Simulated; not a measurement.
## 1T-HfS2 bilayer (AA) in a perpendicular field

Aim: how the 1T-HfS2 bilayer (AA) screens a field along its normal, and what the field does to its bands. A positive field points along +c.

Calculated with an electronic-structure code; plane-wave DFT, RPBE-D3(BJ), built-in PAW (set soft_1); PAW set soft_1.

This is a report of a sequence of runs, with most program output left out.

### 1. The starting structure

The cell holds 6 atoms: 4 S and 2 Hf. Its edges and angles: a = 3.640 Å, b = 3.640 Å, c = 49.824 Å, α = 90.0°, β = 90.0°, γ = 120.0°. Regions: layer 1: 1T-HfS2, 3 atoms (2 S and 1 Hf); layer 2: 1T-HfS2, 3 atoms (2 S and 1 Hf). Vacuum lies along c.

### 2. Relaxation

The starting cell is a guess, so the in-plane lattice and the atoms are relaxed first, with the slab cut off from its images along the normal.

Contents of input.yaml:

```yaml
crystal:
  lattice:
    - [3.64, 0.0, 0.0]
    - [-1.82, 3.1523324698, 0.0]
    - [0.0, 0.0, 49.824318383]
  atoms:
    - { symbol: S, position: [0.6666666667, 0.3333333333, 0.4054245127] }
    - { symbol: Hf, position: [0.0, 0.0, 0.437659366] }
    - { symbol: S, position: [0.3333333333, 0.6666666667, 0.4698942194] }
    - { symbol: S, position: [0.6666666667, 0.3333333333, 0.5301057806] }
    - { symbol: Hf, position: [0.0, 0.0, 0.562340634] }
    - { symbol: S, position: [0.3333333333, 0.6666666667, 0.5945754873] }
  periodic: [true, true, false]
kpoints:
  mp_grid: { grid: [12, 12, 1] }
hamiltonian:
  xc: rpbe
  dispersion: d3bj
  pseudopotentials: { kind: paw, paw: { folder: soft_1 } }
scf:
  occupations: { method: fermi_dirac, width: 0.05 }
  convergence: { dr2_threshold: 1.0e-09 }
relax:
  f_tol: 0.004
  max_steps: 90
  cell: {}
output:
  write_potential: true
  write_density: true
  volumetric_format: npy
```

The run is started by

```
$ dft run input.yaml --threads 4 --pin off --max-ram 6144MiB --backend cpu --events-out ev --progress --plain --runs-dir out
```

Run time: 96 s. Hardware: 4 threads of Arm Neoverse V1, shared host; peak memory 1.2 GiB.

Relaxation path:

```tsv
step	energy less that of the first step (eV)	largest force component (eV/Å)	volume (Å³)
1	0.0000	2.2426	571.71
2	-1.0868	0.3417	552.03
3	-1.3497	0.2007	520.03
4	-1.4534	0.1422	508.67
5	-1.4708	0.2879	505.22
6	-1.4894	0.0074	508.14
7	-1.4895	0.0016	508.14
8*	-1.4867	0.0016	508.14
```

Relaxation steps marked * repeat the geometry before them on a plane-wave basis chosen anew for their cell, so energy and pressure can jump there.

The run keeps the 12 symmetry operations that it works with, so distortions that break them were not tested.

```tsv
cell as run	before	after	change
a (Å)	3.640	3.432	-5.7 %
b (Å)	3.640	3.432	-5.7 %
```

The atoms that moved most (Å, along periodic axes as changes of fractional coordinates times the final cell, across vacuum about the mean position):

```tsv
atom	dx	dy	dz	length
S1	0.000	0.000	0.538	0.538
S6	0.000	0.000	-0.538	0.538
Hf2	0.000	0.000	0.436	0.436
Hf5	0.000	0.000	-0.436	0.436
S4	0.000	0.000	-0.327	0.327
S3	0.000	0.000	0.327	0.327
```

The relaxed structure:

```cif
data_structure
_symmetry_space_group_name_H-M 'P 1'
_symmetry_Int_Tables_number 1
_cell_length_a 3.4317
_cell_length_b 3.4317
_cell_length_c 49.8243
_cell_angle_alpha 90.000
_cell_angle_beta 90.000
_cell_angle_gamma 120.000
_cell_volume 508.14
loop_
_atom_site_label
_atom_site_type_symbol
_atom_site_fract_x
_atom_site_fract_y
_atom_site_fract_z
_atom_site_occupancy
S1 S 0.66667 0.33333 0.41623 1
Hf2 Hf 0.00000 0.00000 0.44641 1
S3 S 0.33333 0.66667 0.47646 1
S4 S 0.66667 0.33333 0.52354 1
Hf5 Hf 0.00000 0.00000 0.55359 1
S6 S 0.33333 0.66667 0.58377 1
```

Numbers from this step:

| Quantity | Value |
| --- | --- |
| energy at zero smearing | -35110.6613 eV |

The lattice constant a goes from 3.640 to 3.432 Å.

### 3. Single point, field 0

A sawtooth potential applies the field, turning back in the middle of the vacuum. With the dipole correction the typed value is the field outside the slab. The induced dipole is small, so the SCF threshold is tight.

The cell differs from the one that the last finished run ended in (c 49.824 → 26.347 Å).

Contents of input.yaml:

```yaml
crystal:
  lattice:
    - [3.4316636894, 0.0, 0.0]
    - [-1.7158318447, 2.9719079322, 0.0]
    - [0.0, 0.0, 26.3473469373]
  atoms:
    - { symbol: S, position: [0.6666666667, 0.3333333333, 0.3415903704] }
    - { symbol: Hf, position: [0.0, 0.0, 0.3986619572] }
    - { symbol: S, position: [0.3333333333, 0.6666666667, 0.4554911319] }
    - { symbol: S, position: [0.6666666667, 0.3333333333, 0.5445088681] }
    - { symbol: Hf, position: [0.0, 0.0, 0.6013380428] }
    - { symbol: S, position: [0.3333333333, 0.6666666667, 0.6584096296] }
kpoints:
  mp_grid: { grid: [18, 18, 1] }
  band_path:
    path: [[0, 0, 0], [0.5, 0, 0], [0.33333333, 0.33333333, 0], [0, 0, 0]]
    npoints: 16
hamiltonian:
  xc: rpbe
  dispersion: d3bj
  pseudopotentials: { kind: paw, paw: { folder: soft_1 } }
scf:
  occupations: { method: fermi_dirac, width: 0.05 }
  convergence: { dr2_threshold: 1.0e-10 }
efield:
  axis: 3
  dipole_correction: true
  ramp_position: 0.97
  ramp_width: 0.06
  amplitude: 0
output:
  dos: { projected: true, e_range: [-6, 5] }
  bader: true
  write_potential: true
  write_density: true
  volumetric_format: npy
  elf: true
```

It took 38 s on 4 threads; peak memory 0.88 GiB; 2.5 min of CPU time.

Numbers from this step:

```
energy at zero smearing            : -35110.6641 eV
dipole along the normal            : -4.65e-7 e·Å
gap along the path                 : 0.4989 eV
smallest direct gap along the path : 1.492 eV
ionisation energy, upper face      : 5.807 eV
electron affinity, upper face      : 5.308 eV
gap, the smaller of path and mesh  : 0.4989 eV
```

Running mean over a fixed 2.8 Å (it still follows the layers) of the planar mean; the ramp of the sawtooth is left out. Table of electron's electrostatic potential energy less the Fermi level by z:

```tsv
z (Å)	electron's electrostatic potential energy less the Fermi level (eV)
4	5.58
5	5.58
6	5.55
7	4.85
8	0.797
9	-4.14
10	-8.12
11	-8.21
12	-4.59
13	-2.62
14	-3.22
15	-7.54
16	-8.34
17	-6.02
18	-0.769
19	3.73
20	5.49
21	5.58
22	5.58
23	5.58
```

The density of states has structure finer than the step of the table below, so its rows give means over 0.25 eV, whole bins alone (the curve runs from -6 to 2.27 eV). Peaks (eV: height): -4.650: 10.2, -3.930: 8.08, -3.300: 11.0, -3.240: 11.0, -3.080: 20.8, -2.940: 18.8, -1.510: 13.6.

The density of states by energy, zero at the Fermi level of the run, which the smearing sets inside the gap; means over each step:

energy (eV), density of states (states/eV a cell) and a bar:
```
    -5.75        2.3 #####
    -5.50        2.8 ######
    -5.25        4.8 ##########
    -5.00        2.4 #####
    -4.75        2.6 #####
    -4.50        5.7 ############
    -4.25        3.7 ########
    -4.00        4.5 ##########
    -3.75        3.6 ########
    -3.50        3.9 ########
    -3.25        7.4 ################
    -3.00       14.2 ##############################
    -2.75        5.1 ###########
    -2.50        5.5 ############
    -2.25        4.4 #########
    -2.00        4.8 ##########
    -1.75        5.1 ###########
    -1.50        6.0 #############
    -1.25        3.4 #######
    -1.00        2.0 ####
    -0.75        1.7 ####
    -0.50        0.7 #
    -0.25        0.1 
     0.00        0.0 
     0.25        0.2 
     0.50        1.4 ###
     0.75        1.7 ####
     1.00        1.9 ####
     1.25        2.2 #####
     1.50        2.8 ######
     1.75        3.5 #######
     2.00        2.1 ####
```

Projected DOS per atom over height of the atomic layer and energy from the Fermi level. Layers: S Hf S S Hf S from below.

Values in states/eV, 22 rows by 6 columns, each cell a mean:
```
0.16 0.87 0.14 0.14 0.87 0.16
0.19 1.25 0.17 0.17 1.25 0.19
0.16 0.81 0.15 0.15 0.81 0.16
0.13 0.65 0.13 0.13 0.65 0.13
0.11 0.52 0.11 0.11 0.52 0.11
0.01 0.06 0.01 0.01 0.06 0.01
0.02 0.00 0.02 0.02 0.00 0.02
0.23 0.04 0.20 0.20 0.04 0.23
0.43 0.10 0.41 0.41 0.10 0.43
0.87 0.23 0.87 0.87 0.23 0.87
1.23 0.32 1.11 1.11 0.32 1.23
1.07 0.31 0.94 0.94 0.31 1.07
1.09 0.49 0.94 0.94 0.49 1.09
1.39 1.02 1.22 1.22 1.02 1.39
1.57 1.37 1.77 1.77 1.37 1.57
0.87 0.56 0.61 0.61 0.56 0.87
1.08 0.46 0.44 0.44 0.46 1.08
0.90 0.57 0.55 0.55 0.57 0.90
0.74 0.50 0.82 0.82 0.50 0.74
0.21 0.48 1.05 1.05 0.48 0.21
0.27 0.49 0.80 0.80 0.49 0.27
0.18 0.30 0.38 0.38 0.30 0.18
```
Columns: height of the atomic layer (Å) from 9 to 17.3 (not evenly spaced); rows upwards: energy from the Fermi level (eV) from -5.96 to 2.23.

The electronic bands at the labelled points (eV, zero at the Fermi level of the run, which the smearing sets inside the gap):

```tsv
point	band 35	band 36	band 37	band 38	band 39	band 40	band 41	band 42
Γ	-0.47	-0.47	-0.22	-0.22	1.68	1.68	1.75	1.75
halfway	-1.65	-1.50	-1.17	-0.98	0.94	0.99	3.02	3.12
M	-2.52	-1.63	-1.50	-1.22	0.27	0.39	4.41	4.44
halfway	-2.91	-2.41	-2.19	-1.82	1.30	1.60	3.83	3.96
K	-2.79	-2.53	-2.53	-2.27	2.78	2.94	2.96	2.96
halfway	-2.24	-2.23	-1.44	-1.20	1.74	1.91	2.04	2.35
Γ	-0.47	-0.47	-0.22	-0.22	1.68	1.68	1.75	1.75
```

Valence density in the ca plane at fractional y = 0.000, with atoms of Hf within 0.2 Å of it. It is the smooth field of the valence electrons, not physical close to the nuclei.

Ten steps, logarithmic in the rise over the least value, from '0' (0 e/Å³) to '9' (49 e/Å³), each cell a mean:
```
00000000000000000000002688510000000013797410
00000000000000000000001344210000000001353200
00000000000000000000111111111000000111111111
00000000000000000001111000011100001111000111
00000000000000000001111000011110001111000111
00000000000000000000111000011100001111000111
00000000000000000000001122110000000011222110
00000000000000000000002576310000000012576310
00000000000000000000002799510000000014898410
```
Columns run along c (16.0 Å, from fractional 0.07 to 0.67 of the cell), rows up along a (3.4 Å). Atoms in or near the plane, at fractional coordinates: Hf at (0.40, 0.00), Hf at (0.60, 0.00).

Electrostatic potential energy in the ca plane at fractional y = 0.000, with atoms of Hf within 0.2 Å of it. With pseudopotentials it is smooth inside the atoms' cores, unlike the true potential.

Ten even steps from '0' (-31 eV) to '9' (7 eV), each cell a mean:
```
99999999999999999999872011047999999861020158
99999999999999999999875100368999999874101478
99999999999999999999887655678899998887555788
99999999999999999998778888887789988788888887
99999999999999999998778888887789987778888887
99999999999999999998888777788889998887777788
99999999999999999999886422578899999876323578
99999999999999999999873000158999999862000268
99999999999999999999862032047999999850131058
```
Columns run along c (16.0 Å, from fractional 0.07 to 0.67 of the cell; values clipped at the 3rd and 97th percentile), rows up along a (3.4 Å). Atoms in or near the plane, at fractional coordinates: Hf at (0.40, 0.00), Hf at (0.60, 0.00).

ELF in the ca plane at fractional y = 0.000, with atoms of Hf within 0.2 Å of it. It is the smooth field of the valence electrons, not physical close to the nuclei.

Values, 5 rows by 16 columns, each cell a mean:
```
0.00 0.00 0.00 0.00 0.00 0.01 0.07 0.18 0.57 0.60 0.17 0.05 0.15 0.35 0.75 0.23
0.00 0.00 0.00 0.00 0.00 0.05 0.42 0.68 0.29 0.28 0.66 0.22 0.57 0.44 0.22 0.56
0.00 0.00 0.00 0.00 0.00 0.10 0.60 0.80 0.45 0.42 0.79 0.31 0.69 0.65 0.27 0.75
0.00 0.00 0.00 0.00 0.00 0.03 0.30 0.55 0.31 0.31 0.53 0.17 0.46 0.36 0.33 0.44
0.00 0.00 0.00 0.00 0.00 0.00 0.04 0.10 0.65 0.68 0.10 0.03 0.09 0.38 0.82 0.22
```
Columns run along c (16.0 Å, from fractional 0.07 to 0.67 of the cell), rows up along a (3.4 Å). Atoms in or near the plane, at fractional coordinates: Hf at (0.40, 0.00), Hf at (0.60, 0.00).

The gap is 0.50 eV, with the valence edge 5.81 eV and the conduction edge 5.31 eV under the upper vacuum level. Spin-orbit coupling, left out in this run, matters for the bands of elements this heavy.

### 4. Single point, field 0.03 V/Å

Edit input.yaml of step 3 so:

```diff
@@ -29,6 +29,4 @@
   ramp_width: 0.06
-  amplitude: 0
+  amplitude: 0.03
 output:
-  dos: { projected: true, e_range: [-6, 5] }
-  bader: true
   write_potential: true
@@ -36,2 +34 @@
   volumetric_format: npy
-  elf: true
```

Elapsed: 25 s, on 4 threads; peak memory 0.84 GiB.

The dipole is 0.0164 e·Å, and the gap 0.498 eV.

### 5. Atoms held, field -0.03 V/Å

Edit input.yaml of step 4 so:

```diff
@@ -29,3 +29,3 @@
   ramp_width: 0.06
-  amplitude: 0.03
+  amplitude: -0.03
 output:
```

Elapsed: 26 s, on 4 threads; peak memory 0.84 GiB; 1.7 min of CPU time.

The dipole is -0.0164 e·Å, and the gap 0.498 eV.

### 6. Single point, field 0.15 V/Å

Edit input.yaml of step 5 so:

```diff
@@ -27,5 +27,5 @@
   dipole_correction: true
-  ramp_position: 0.97
-  ramp_width: 0.06
-  amplitude: -0.03
+  ramp_position: 0.9526
+  ramp_width: 0.0949
+  amplitude: 0.15
 output:
```

It took 27 s on 4 threads; peak memory 0.84 GiB; 1.8 min of CPU time.

The dipole is 0.0821 e·Å, and the gap 0.480 eV.

### 7. Atoms held, field 0.25 V/Å

Edit input.yaml of step 6 so:

```diff
@@ -29,3 +29,3 @@
   ramp_width: 0.0949
-  amplitude: 0.15
+  amplitude: 0.25
 output:
```

Elapsed: 28 s, on 4 threads; peak memory 0.84 GiB; 1.8 min of CPU time.

The dipole is 0.137 e·Å, and the gap 0.452 eV.

### 8. Atoms held, field -0.25 V/Å

Edit input.yaml of step 7 so:

```diff
@@ -29,4 +29,6 @@
   ramp_width: 0.0949
-  amplitude: 0.25
+  amplitude: -0.25
 output:
+  dos: { projected: true, e_range: [-6, 5] }
+  bader: true
   write_potential: true
@@ -34 +36,2 @@
   volumetric_format: npy
+  elf: true
```

Run time: 40 s. Hardware: 4 threads; peak memory 0.85 GiB.

The dipole is -0.137 e·Å, and the gap 0.452 eV.

### 9. Response, atoms held

This step: plane-wave DFT, RPBE-D3(BJ), built-in PAW (set soft_1); response to a field along the normal, atoms held; PAW set soft_1.

The dipoles give the slope, and the difference of two potentials shows where the field is screened.

Numbers from this step:

```
equivalent conductor thickness p/(ε₀AE) : 9.709 Å
distance between the outer atoms        : 8.347 Å
```

Dipole of the cell against applied field:

```tsv
applied field (V/Å)	dipole of the cell (e·Å)
-0.250	-0.137
-0.030	-0.0164
0.000	-4.6e-7
0.030	0.0164
0.150	0.0821
0.250	0.137
```

Local field over the applied field, running mean. From the potentials at -0.03 and 0.03 V/Å; running mean over 2.5 Å. The local field over applied field by z:

```tsv
z (Å)	local field over applied field
5	0.997
6	0.976
7	0.839
8	0.505
9	0.180
10	0.0580
11	0.0504
12	0.108
13	0.163
14	0.136
15	0.0615
16	0.0486
17	0.111
18	0.381
19	0.735
20	0.951
21	0.994
22	0.999
```

Electrons, planar mean, per unit field. Table of induced electron density by z:

```tsv
z (Å)	induced electron density (e/Å³ per V/Å)
4.5	3.0e-6
5.0	1.0e-5
5.5	3.4e-5
6.0	1.1e-4
6.5	3.2e-4
7.0	8.4e-4
7.5	0.00213
8.0	0.00380
8.5	0.00267
9.0	5.7e-4
9.5	3.7e-4
10.0	-6.8e-4
10.5	9.0e-5
11.0	6.1e-4
11.5	-1.3e-4
12.0	-4.6e-4
12.5	-0.00162
13.0	-8.5e-4
13.5	0.00142
14.0	0.00126
14.5	3.8e-4
15.0	-1.6e-4
15.5	-4.5e-4
16.0	7.6e-5
16.5	5.2e-4
17.0	-5.8e-4
17.5	-8.4e-4
18.0	-0.00347
18.5	-0.00340
19.0	-0.00163
19.5	-6.3e-4
20.0	-2.3e-4
20.5	-7.6e-5
21.0	-2.4e-5
21.5	-7.1e-6
22.0	-2.1e-6
```

The smaller of the gaps on the path and on the k-mesh, counted as 0 under 0.03 eV. Table of gap by applied field:

```tsv
applied field (V/Å)	gap (eV)
-0.250	0.452
-0.030	0.498
0.000	0.499
0.030	0.498
0.150	0.480
0.250	0.452
```

By hand: between -0.03 and 0.03 V/Å the dipole changes by 0.03283 e·Å, a slope of 0.5472 e·Å²/V. A perfect conductor of thickness t has p = ε₀AEt, so t = 180.95 × 0.5472 / 10.199 = 9.71 Å (e/ε₀ = 180.95 V·Å, A in Å²).

The induced dipole is that of a conductor 9.71 Å thick.

### 10. Field on, atoms free, field 0.1 V/Å

This step: plane-wave DFT, RPBE-D3(BJ), built-in PAW (set soft_1); PAW set soft_1.

Now the atoms may follow the field. A weak field makes forces of meV/Å to tens of meV/Å, so the force tolerance is set well below the usual one.

Edit input.yaml of step 8 so:

```diff
@@ -13,6 +13,3 @@
 kpoints:
-  mp_grid: { grid: [18, 18, 1] }
-  band_path:
-    path: [[0, 0, 0], [0.5, 0, 0], [0.33333333, 0.33333333, 0], [0, 0, 0]]
-    npoints: 16
+  mp_grid: { grid: [12, 12, 1] }
 hamiltonian:
@@ -29,6 +26,7 @@
   ramp_width: 0.0949
-  amplitude: -0.25
+  amplitude: 0.1
+relax:
+  f_tol: 0.001
+  max_steps: 60
 output:
-  dos: { projected: true, e_range: [-6, 5] }
-  bader: true
   write_potential: true
@@ -36,2 +34 @@
   volumetric_format: npy
-  elf: true
```

It took 19 s on 4 threads; peak memory 0.64 GiB; 73 s of CPU time.

No atom moved by 0.005 Å in the relaxation.

Numbers from this step:

```
energy at zero smearing : -35110.6661 eV
dipole along the normal : 0.05565 e·Å
```

The relaxation took 3 steps and lowered the energy by 4.5e-5 eV; the largest force on the free atoms ends at 8.3e-4 eV/Å.

The dipole is 0.0556 e·Å, and the gap on the mesh 0.492 eV.

### 11. Relaxing in the field, field -0.1 V/Å

The opposite sign, again from the field-free geometry; the difference of the two cancels what relaxes without a field.

Edit input.yaml of step 10 so:

```diff
@@ -26,3 +26,3 @@
   ramp_width: 0.0949
-  amplitude: 0.1
+  amplitude: -0.1
 relax:
```

It took 19 s on 4 threads; peak memory 0.64 GiB; 74 s of CPU time.

(Part 1 of 2 ends here.)

[Logs are printed without paths, hosts, clocks, repeated set-up lines and the standing remarks that a program may print on its own settings, such as how far it seeks lower states.]

[Hosts, paths, dates, database ids (printed as entryN), source tags and the programs' standing remarks are cut or masked in the printed files.]

[Maps of the electrostatic potential energy from the program leave out the sawtooth potential of an applied field or a dipole correction, so their vacuum need not be flat; planar profiles and work functions include it.]

[The density of states shown here was stored with 400 of the rows of the run's finer table, so its peaks can read low, often by over a quarter, or be missed, and its means over a window can be off by a tenth or more.]
